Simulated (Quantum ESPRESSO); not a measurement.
# Carriers in AlP, part 4 of 5

How do electrons and holes move in AlP? Find the band edges, their curvature and the transport coefficients against doping.

Quantum ESPRESSO 7.5; DFT PBEsol, scalar-relativistic, plane waves, GBRV ultrasoft pseudopotentials.

So far, gap on the ground-state mesh (eV): step 2 (a first look on a coarse mesh) 1.44; step 3 (relaxing the structure) 1.45. The relaxed cell has a = 5.468 Å (conventional setting).

The structure was built from a prototype and need not be the compound's stable phase.

## (6) Bands along a path

Eigenvalues along a path through the zone show the dispersion between the points of the mesh.

A path through the symmetry points, for the eye.

Input file bands.in:

```
&control
  verbosity = 'high'
   calculation = 'bands'
   prefix = 'x'
   outdir = './tmp'
   pseudo_dir = './pseudo'
/
&system
  nbnd = 12
   ibrav = 0
   nat = 2
   ntyp = 2
   ecutwfc = 40.0
   ecutrho = 240.0
   occupations = 'fixed'
/
&electrons
  diago_full_acc = .true.
  diago_thr_init = 1.0d-9
   conv_thr = 1.0d-12
   mixing_beta = 0.7
   electron_maxstep = 100
/
ATOMIC_SPECIES
 Al     26.9815  Al.upf
 P      30.9738  P.upf
CELL_PARAMETERS angstrom
     0.000000000    2.733784653    2.733784653
     2.733784653    0.000000000    2.733784653
     2.733784653    2.733784653    0.000000000
ATOMIC_POSITIONS crystal
 Al     0.000000000   0.000000000   0.000000000
 P      0.250000000   0.250000000   0.250000000
K_POINTS crystal
 50
   0.000000000  0.000000000  0.000000000 1
  -0.062500000 -0.062500000  0.000000000 1
  -0.125000000 -0.125000000  0.000000000 1
  -0.187500000 -0.187500000  0.000000000 1
  -0.250000000 -0.250000000  0.000000000 1
  -0.312500000 -0.312500000  0.000000000 1
  -0.375000000 -0.375000000  0.000000000 1
  -0.437500000 -0.437500000  0.000000000 1
      [... 42 more points cut here ...]
```

On the command line:

```
> OMP_NUM_THREADS=1 mpirun -n 4 pw.x -nk 4 -in bands.in > bands.out
```

The program printed:

```text
[banner, memory and clock lines left out]
Program PWSCF v.7.5

     Atomic positions and unit cell read from directory:
     ./tmp/x.save/

     Message from routine setup:
     using ibrav=0 with symmetry is DISCOURAGED, use correct ibrav instead

     G-vector sticks info

     bravais-lattice index     =            0
     lattice parameter (alat)  =       7.3060  a.u.
     unit-cell volume          =     275.7525 (a.u.)^3
     number of atoms/cell      =            2
     number of atomic types    =            2
     number of electrons       =         8.00
     number of Kohn-Sham states=           12
     kinetic-energy cutoff     =      40.0000  Ry
     charge density cutoff     =     240.0000  Ry
     Exchange-correlation= SLA  PW   PSX  PSC
                           (   1   4  10   8   0   0   0)

     celldm(1)=   7.305975  celldm(2)=   0.000000  celldm(3)=   0.000000
     celldm(4)=   0.000000  celldm(5)=   0.000000  celldm(6)=   0.000000

     crystal axes: (cart. coord. in units of alat)
               a(1) = (   0.000000   0.707107   0.707107 )
               a(2) = (   0.707107   0.000000   0.707107 )
               a(3) = (   0.707107   0.707107   0.000000 )

     reciprocal axes: (cart. coord. in units 2 pi/alat)
               b(1) = ( -0.707107  0.707107  0.707107 )
               b(2) = (  0.707107 -0.707107  0.707107 )
               b(3) = (  0.707107  0.707107 -0.707107 )

     PseudoPot. # 1 for Al read from file:
     ./pseudo/Al.upf
     Pseudo is Ultrasoft + core correction, Zval =  3.0
     Using radial grid of  893 points,  3 beta functions with:
                l(1) =   0
                l(2) =   1
                l(3) =   2
     Q(r) pseudized with  8 coefficients,  rinner =    0.900   0.900   0.900
                                                       0.900   0.900

     PseudoPot. # 2 for P  read from file:
     ./pseudo/P.upf
     Pseudo is Ultrasoft + core correction, Zval =  5.0
     Using radial grid of  903 points,  6 beta functions with:
                l(1) =   0
                l(2) =   0
                l(3) =   1
                l(4) =   1
                l(5) =   2
                l(6) =   2
     Q(r) pseudized with  8 coefficients,  rinner =    1.300   1.300   1.300
                                                       1.300   1.300

     atomic species   valence    mass     pseudopotential
     Al                3.00    26.98150     Al( 1.00)
     P                 5.00    30.97380     P ( 1.00)

     24 Sym. Ops. (no inversion) found

   Cartesian axes

     site n.     atom                  positions (alat units)
         1        Al     tau(   1) = (   0.0000000   0.0000000   0.0000000  )
         2        P      tau(   2) = (   0.3535534   0.3535534   0.3535534  )

   Crystallographic axes

     site n.     atom                  positions (cryst. coord.)
         1        Al     tau(   1) = (  0.0000000  0.0000000  0.0000000  )
         2        P      tau(   2) = (  0.2500000  0.2500000  0.2500000  )

     number of k points=    50
                       cart. coord. in units 2pi/alat
        k(    1) = (   0.0000000   0.0000000   0.0000000), wk =   0.0400000
        k(    2) = (   0.0000000   0.0000000  -0.0883883), wk =   0.0400000
        k(    3) = (   0.0000000   0.0000000  -0.1767767), wk =   0.0400000
        k(    4) = (   0.0000000   0.0000000  -0.2651650), wk =   0.0400000
        k(    5) = (   0.0000000   0.0000000  -0.3535534), wk =   0.0400000
        k(    6) = (  -0.0000000  -0.0000000  -0.4419417), wk =   0.0400000
        [...]

                       cryst. coord.
        k(    1) = (   0.0000000   0.0000000   0.0000000), wk =   0.0400000
        k(    2) = (  -0.0625000  -0.0625000   0.0000000), wk =   0.0400000
        k(    3) = (  -0.1250000  -0.1250000   0.0000000), wk =   0.0400000
        k(    4) = (  -0.1875000  -0.1875000   0.0000000), wk =   0.0400000
        k(    5) = (  -0.2500000  -0.2500000   0.0000000), wk =   0.0400000
        k(    6) = (  -0.3125000  -0.3125000  -0.0000000), wk =   0.0400000
        [...]

     Dense  grid:    17261 G-vectors     FFT dimensions: (  40,  40,  40)

     Smooth grid:     9409 G-vectors     FFT dimensions: (  30,  30,  30)

     Dynamical RAM for                 wfc:       0.22 MB

     Dynamical RAM for     wfc (w. buffer):       0.22 MB

     Dynamical RAM for           str. fact:       0.53 MB

     Dynamical RAM for           local pot:       0.00 MB

     Dynamical RAM for          nlocal pot:       0.49 MB

     Dynamical RAM for                qrad:       2.49 MB

     Dynamical RAM for          rho,v,vnew:       2.25 MB

     Dynamical RAM for           G-vectors:       1.06 MB

     Dynamical RAM for          h,s,v(r/c):       0.03 MB

     Dynamical RAM for          <psi|beta>:       0.00 MB

     Dynamical RAM for                 psi:       0.43 MB

     Dynamical RAM for                hpsi:       0.43 MB

     Dynamical RAM for                spsi:       0.43 MB

     Dynamical RAM for      wfcinit/wfcrot:       0.43 MB

     Dynamical RAM for           addusdens:      12.51 MB

     The potential is recalculated from file :
     ./tmp/x.save/charge-density

     Starting wfcs are    8 randomized atomic wfcs +    4 random wfcs

     Band Structure Calculation
     Davidson diagonalization with overlap

     Computing kpt #:     1  of    13 on this pool

     Computing kpt #:     2  of    13 on this pool

     Computing kpt #:     3  of    13 on this pool

     Computing kpt #:     4  of    13 on this pool

     Computing kpt #:     5  of    13 on this pool

     Computing kpt #:     6  of    13 on this pool

     Computing kpt #:     7  of    13 on this pool

     Computing kpt #:     8  of    13 on this pool

     Computing kpt #:     9  of    13 on this pool

     Computing kpt #:    10  of    13 on this pool

     Computing kpt #:    11  of    13 on this pool

     Computing kpt #:    12  of    13 on this pool

     Computing kpt #:    13  of    13 on this pool

     ethr =  1.00E-09,  avg # of iterations = 56.4

     End of band structure calculation

          k = 0.0000 0.0000 0.0000 (  1243 PWs)   bands (ev):

    -6.6050   4.9217   4.9217   4.9217   8.0542   9.3973   9.3973   9.3973
    13.6961  13.6961  14.8863  17.0042

          k = 0.0000 0.0000-0.0884 (  1203 PWs)   bands (ev):

    -6.5467   4.5631   4.7830   4.7830   8.4327   9.2160   9.6136   9.6136
    13.1834  13.7694  15.1813  17.1236

          k = 0.0000 0.0000-0.1768 (  1195 PWs)   bands (ev):

    -6.3739   3.7885   4.4400   4.4400   8.7696   9.1714  10.1873  10.1873
    12.2633  13.9889  15.9750  17.4783

          k = 0.0000 0.0000-0.2652 (  1179 PWs)   bands (ev):

    -6.0931   2.9006   4.0199   4.0199   8.2205   9.4563  10.9858  10.9858
    11.9651  14.3537  17.0799  18.0497

     [... levels at further points cut ...]
          k = 0.0000 0.0000-0.7071 (  1162 PWs)   bands (ev):

    -4.2458  -0.4247   2.7877   2.7877   6.3711   7.2794  15.8323  15.8323
    16.7573  16.8845  16.8845  17.6859

     XML data file, pseudopotentials, collected wavefunctions
```

Elapsed: 3.7 s, on 4 MPI ranks of Intel Xeon 6975P-C (Granite Rapids), shared host; peak memory 0.08 GiB; 14 s of CPU time.

Electronic bands along the path, in eV, zero at the Fermi or highest occupied level of the dense run; v1 is the highest filled band, c1 the lowest empty one:

| point | v3 | v2 | v1 | c1 | c2 | c3 | c4 |
| --- | --- | --- | --- | --- | --- | --- | --- |
| Γ | 0.00 | 0.00 | 0.00 | 3.13 | 4.48 | 4.48 | 4.48 |
| halfway | -2.92 | -1.31 | -1.31 | 2.75 | 3.97 | 6.99 | 6.99 |
| X | -5.35 | -2.13 | -2.13 | 1.45 | 2.36 | 10.91 | 10.91 |
| halfway | -5.26 | -2.72 | -2.04 | 1.83 | 3.10 | 9.84 | 10.15 |
| U | -5.06 | -3.48 | -1.76 | 2.32 | 5.01 | 8.36 | 8.61 |
| jump to K | -5.06 | -3.48 | -1.76 | 2.32 | 5.01 | 8.36 | 8.61 |
| halfway | -3.47 | -1.98 | -0.42 | 4.19 | 5.14 | 5.41 | 6.07 |
| Γ | 0.00 | 0.00 | 0.00 | 3.13 | 4.48 | 4.48 | 4.48 |
| halfway | -3.21 | -0.45 | -0.45 | 3.20 | 5.07 | 5.07 | 6.79 |
| L | -5.58 | -0.78 | -0.78 | 2.69 | 4.73 | 4.73 | 8.07 |
| halfway | -5.22 | -2.63 | -1.51 | 3.85 | 4.42 | 6.80 | 7.59 |
| W | -4.95 | -3.22 | -2.87 | 4.22 | 5.84 | 6.03 | 6.26 |
| halfway | -5.18 | -2.69 | -2.55 | 2.54 | 3.48 | 8.53 | 8.90 |
| X | -5.35 | -2.13 | -2.13 | 1.45 | 2.36 | 10.91 | 10.91 |

The electronic bands as a text plot (rows in eV, shown from -5.6 to 4.5 only):

```
    4.3 |++++                   +++  +++            +++  ++
    3.8 |  ++ ++              ++   ++                ++++  +
    3.4 | +  +  ++      +   ++       +  ++++        +       ++
    3.0 |+             +              ++    ++++  ++          +
    2.6 |     ++  +++ +    +                    ++           + ++
    2.2 |       ++   +   ++                                   +
    1.8 |         +++ +++                                      +
    1.3 |            +                                          +
    0.9 |
    0.5 |
    0.1 |*                         ******
   -0.3 | ***                   ***  *  *****
   -0.8 |    *                **   **        ********
   -1.2 |  ** **            **   **      **       ** *
   -1.6 |       **        **       **               * *
   -2.0 |    *    ********      *                    * *        *
   -2.4 |             *          **        *          * *    ***
   -2.9 |     **       **     **                         *****
   -3.3 |                ** **  *           *          *****
   -3.7 |       **         *
   -4.1 |                     **             **
   -4.5 |         *         **
   -5.0 |          **    ***                   *       ******
   -5.4 |            ****                       *******      ****
         Γ           X  U|K            Γ         L        W     X
```

The path shows an indirect gap of 1.45 eV (valence top at Γ, conduction bottom at X). The least direct gap is 3.13 eV.

## (7) Effective masses

Central differences along 13 directions give the curvature at each extremum. Two step lengths are used, which the caption names.

bands.in: that of step 6 with these lines changed.

```diff
@@ -34,11 +34,11 @@
 K_POINTS crystal
- 50
-   0.000000000  0.000000000  0.000000000 1
-  -0.062500000 -0.062500000  0.000000000 1
-  -0.125000000 -0.125000000  0.000000000 1
-  -0.187500000 -0.187500000  0.000000000 1
-  -0.250000000 -0.250000000  0.000000000 1
-  -0.312500000 -0.312500000  0.000000000 1
-  -0.375000000 -0.375000000  0.000000000 1
-  -0.437500000 -0.437500000  0.000000000 1
-      [... 42 more points cut here ...]
+ 106
+   0.000000000 -0.500000000 -0.500000000 1
+   0.000000000 -0.482596186 -0.482596186 1
+   0.017403814 -0.500000000 -0.482596186 1
+   0.017403814 -0.482596186 -0.500000000 1
+   0.012306355 -0.487693645 -0.475387291 1
+  -0.012306355 -0.487693645 -0.500000000 1
+   0.012306355 -0.475387291 -0.487693645 1
+  -0.012306355 -0.500000000 -0.487693645 1
+      [... 98 more points cut here ...]
```

The program printed:

```text
[banner, memory and clock lines left out]
Program PWSCF v.7.5

     Atomic positions and unit cell read from directory:
     ./tmp/x.save/

     Message from routine setup:
     using ibrav=0 with symmetry is DISCOURAGED, use correct ibrav instead

     G-vector sticks info

     bravais-lattice index     =            0
     lattice parameter (alat)  =       7.3060  a.u.
     unit-cell volume          =     275.7525 (a.u.)^3
     number of atoms/cell      =            2
     number of atomic types    =            2
     number of electrons       =         8.00
     number of Kohn-Sham states=           12
     kinetic-energy cutoff     =      40.0000  Ry
     charge density cutoff     =     240.0000  Ry
     Exchange-correlation= SLA  PW   PSX  PSC
                           (   1   4  10   8   0   0   0)

     celldm(1)=   7.305975  celldm(2)=   0.000000  celldm(3)=   0.000000
     celldm(4)=   0.000000  celldm(5)=   0.000000  celldm(6)=   0.000000

     crystal axes: (cart. coord. in units of alat)
               a(1) = (   0.000000   0.707107   0.707107 )
               a(2) = (   0.707107   0.000000   0.707107 )
               a(3) = (   0.707107   0.707107   0.000000 )

     reciprocal axes: (cart. coord. in units 2 pi/alat)
               b(1) = ( -0.707107  0.707107  0.707107 )
               b(2) = (  0.707107 -0.707107  0.707107 )
               b(3) = (  0.707107  0.707107 -0.707107 )

     PseudoPot. # 1 for Al read from file:
     ./pseudo/Al.upf
     Pseudo is Ultrasoft + core correction, Zval =  3.0
     Using radial grid of  893 points,  3 beta functions with:
                l(1) =   0
                l(2) =   1
                l(3) =   2
     Q(r) pseudized with  8 coefficients,  rinner =    0.900   0.900   0.900
                                                       0.900   0.900

     PseudoPot. # 2 for P  read from file:
     ./pseudo/P.upf
     Pseudo is Ultrasoft + core correction, Zval =  5.0
     Using radial grid of  903 points,  6 beta functions with:
                l(1) =   0
                l(2) =   0
                l(3) =   1
                l(4) =   1
                l(5) =   2
                l(6) =   2
     Q(r) pseudized with  8 coefficients,  rinner =    1.300   1.300   1.300
                                                       1.300   1.300

     atomic species   valence    mass     pseudopotential
     Al                3.00    26.98150     Al( 1.00)
     P                 5.00    30.97380     P ( 1.00)

     24 Sym. Ops. (no inversion) found

   Cartesian axes

     site n.     atom                  positions (alat units)
         1        Al     tau(   1) = (   0.0000000   0.0000000   0.0000000  )
         2        P      tau(   2) = (   0.3535534   0.3535534   0.3535534  )

   Crystallographic axes

     site n.     atom                  positions (cryst. coord.)
         1        Al     tau(   1) = (  0.0000000  0.0000000  0.0000000  )
         2        P      tau(   2) = (  0.2500000  0.2500000  0.2500000  )

     number of k points=   106
                       cart. coord. in units 2pi/alat
        k(    1) = (  -0.7071068   0.0000000   0.0000000), wk =   0.0188679
        k(    2) = (  -0.6824941   0.0000000  -0.0000000), wk =   0.0188679
        k(    3) = (  -0.7071068   0.0246127  -0.0000000), wk =   0.0188679
        k(    4) = (  -0.7071068   0.0000000   0.0246127), wk =   0.0188679
        k(    5) = (  -0.6897030   0.0174038   0.0000000), wk =   0.0188679
        k(    6) = (  -0.6897030  -0.0174038   0.0000000), wk =   0.0188679
        [...]

                       cryst. coord.
        k(    1) = (   0.0000000  -0.5000000  -0.5000000), wk =   0.0188679
        k(    2) = (  -0.0000000  -0.4825962  -0.4825962), wk =   0.0188679
        k(    3) = (   0.0174038  -0.5000000  -0.4825962), wk =   0.0188679
        k(    4) = (   0.0174038  -0.4825962  -0.5000000), wk =   0.0188679
        k(    5) = (   0.0123064  -0.4876936  -0.4753873), wk =   0.0188679
        k(    6) = (  -0.0123064  -0.4876936  -0.5000000), wk =   0.0188679
        [...]

     Dense  grid:    17261 G-vectors     FFT dimensions: (  40,  40,  40)

     Smooth grid:     9409 G-vectors     FFT dimensions: (  30,  30,  30)

     Dynamical RAM for                 wfc:       0.22 MB

     Dynamical RAM for     wfc (w. buffer):       0.22 MB

     Dynamical RAM for           str. fact:       0.53 MB

     Dynamical RAM for           local pot:       0.00 MB

     Dynamical RAM for          nlocal pot:       0.49 MB

     Dynamical RAM for                qrad:       2.49 MB

     Dynamical RAM for          rho,v,vnew:       2.25 MB

     Dynamical RAM for           G-vectors:       1.06 MB

     Dynamical RAM for          h,s,v(r/c):       0.03 MB

     Dynamical RAM for          <psi|beta>:       0.00 MB

     Dynamical RAM for                 psi:       0.43 MB

     Dynamical RAM for                hpsi:       0.43 MB

     Dynamical RAM for                spsi:       0.43 MB

     Dynamical RAM for      wfcinit/wfcrot:       0.43 MB

     Dynamical RAM for           addusdens:      12.51 MB

     The potential is recalculated from file :
     ./tmp/x.save/charge-density

     Starting wfcs are    8 randomized atomic wfcs +    4 random wfcs

     Band Structure Calculation
     Davidson diagonalization with overlap

     Computing kpt #:     1  of    27 on this pool

     Computing kpt #:     2  of    27 on this pool

     Computing kpt #:     3  of    27 on this pool

     Computing kpt #:     4  of    27 on this pool

     Computing kpt #:     5  of    27 on this pool

     Computing kpt #:     6  of    27 on this pool

     Computing kpt #:     7  of    27 on this pool

     Computing kpt #:     8  of    27 on this pool

     Computing kpt #:     9  of    27 on this pool

     Computing kpt #:    10  of    27 on this pool

     Computing kpt #:    11  of    27 on this pool

     Computing kpt #:    12  of    27 on this pool

     Computing kpt #:    13  of    27 on this pool

     Computing kpt #:    14  of    27 on this pool

     Computing kpt #:    15  of    27 on this pool

     Computing kpt #:    16  of    27 on this pool

[...]
Computing kpt #:    20  of    27 on this pool

     Computing kpt #:    21  of    27 on this pool

     Computing kpt #:    22  of    27 on this pool

     Computing kpt #:    23  of    27 on this pool

     Computing kpt #:    24  of    27 on this pool

     Computing kpt #:    25  of    27 on this pool

     Computing kpt #:    26  of    27 on this pool

     Computing kpt #:    27  of    27 on this pool

     ethr =  1.00E-09,  avg # of iterations = 64.2

     End of band structure calculation

          k =-0.7071 0.0000 0.0000 (  1162 PWs)   bands (ev):

    -4.2458  -0.4247   2.7877   2.7877   6.3711   7.2794  15.8323  15.8323
    16.7573  16.8845  16.8845  17.6859

          k =-0.6825 0.0000-0.0000 (  1162 PWs)   bands (ev):

    -4.2593  -0.4063   2.7919   2.7919   6.3789   7.2868  15.7359  15.7359
    16.7149  16.9832  16.9832  17.6255

          k =-0.7071 0.0246-0.0000 (  1162 PWs)   bands (ev):

    -4.2452  -0.4211   2.7733   2.7760   6.3961   7.3046  15.7471  15.8183
    16.4829  16.8568  17.1340  17.7645

          k =-0.7071 0.0000 0.0246 (  1162 PWs)   bands (ev):

    -4.2452  -0.4211   2.7733   2.7760   6.3961   7.3046  15.7471  15.8183
    16.4829  16.8568  17.1340  17.7645

     [... levels at further points cut ...]
          k = 0.0107-0.0107-0.0107 (  1227 PWs)   bands (ev):

    -6.6024   4.8964   4.9192   4.9192   8.0727   9.3988   9.4022   9.4022
    13.6847  13.6847  14.8994  16.9902

     XML data file, pseudopotentials, collected wavefunctions
```

The job ended after 5.8 s (4 MPI ranks; peak memory 0.08 GiB; 22 s of CPU time).

This step gave:

```
gap                             : 1.449 eV
least direct gap at the extrema : 3.132 eV
```

Principal masses from central differences at 0.008 and 0.03 1/Å; none where several bands meet, where no mass tensor could be fitted or where the gap at the point is too small for a parabola; 0.04 and 0.08 1/Å away from Γ, extrapolated to zero step, since the plane-wave count jumps with k. Band extrema:

| band | point | k1 | k2 | k3 | valleys in the zone | degeneracy | E - E_VBM (eV) | direct gap there (eV) | m1 (m_e) | m2 (m_e) | m3 (m_e) | DOS mass of one valley (m_e) | conductivity mass (m_e) | non-parabolicity (1/eV) |
| --- | --- | --- | --- | --- | --- | --- | --- | --- | --- | --- | --- | --- | --- | --- |
| conduction | X | 0 | -0.5 | -0.5 | 3 | 1 | 1.449 | 3.583 | 0.243 | 0.243 | 0.779 | 0.358 | 0.315 | - |
| valence | Γ | 0 | 0 | 0 | 1 | 3 | 0 | 3.132 | - | - | - | - | - | - |

Cartesian directions of the cell. Directional masses, by row:

| band | point | branch from the edge | offset from the edge (eV) | m along 100 (m_e) | m along 010 (m_e) | m along 001 (m_e) | m along 110 (m_e) | m along 101 (m_e) | m along 011 (m_e) | m along 111 (m_e) |
| --- | --- | --- | --- | --- | --- | --- | --- | --- | --- | --- |
| conduction | X | 1 | 0 | 0.78 | 0.242 | 0.242 | 0.37 | 0.37 | 0.243 | 0.315 |
| valence | Γ | 1 | 0 | 0.536 | 0.536 | 0.536 | 6.51 | 6.51 | 6.51 | 1.39 |
| valence | Γ | 2 | 0 | 0.536 | 0.536 | 0.536 | 0.536 | 0.536 | 0.536 | 1.39 |
| valence | Γ | 3 | 0 | 0.194 | 0.194 | 0.194 | 0.146 | 0.146 | 0.146 | 0.134 |

Band alignment, in eV, zero at the valence-band maximum:

|  | energy (eV) |
| --- | --- |
| conduction X | 1.45 |
| valence Γ | 0.00 |
| valence Γ | 0.00 |
| valence Γ | 0.00 |

The refined gap is 1.449 eV, within a few meV of the value on the ground-state mesh. The valence top is threefold here, which spin–orbit coupling would split.

(Part 4 of 5 ends here.)

[Launcher and loader lines and one remark on files are left out of these logs.]

[Logs are printed without paths, hosts, clocks, repeated set-up lines and the standing remarks that a program may print on its own settings, such as how far it seeks lower states.]

[Hosts, paths, dates, database ids (printed as entryN), source tags and the programs' standing remarks are cut or masked in the printed files.]
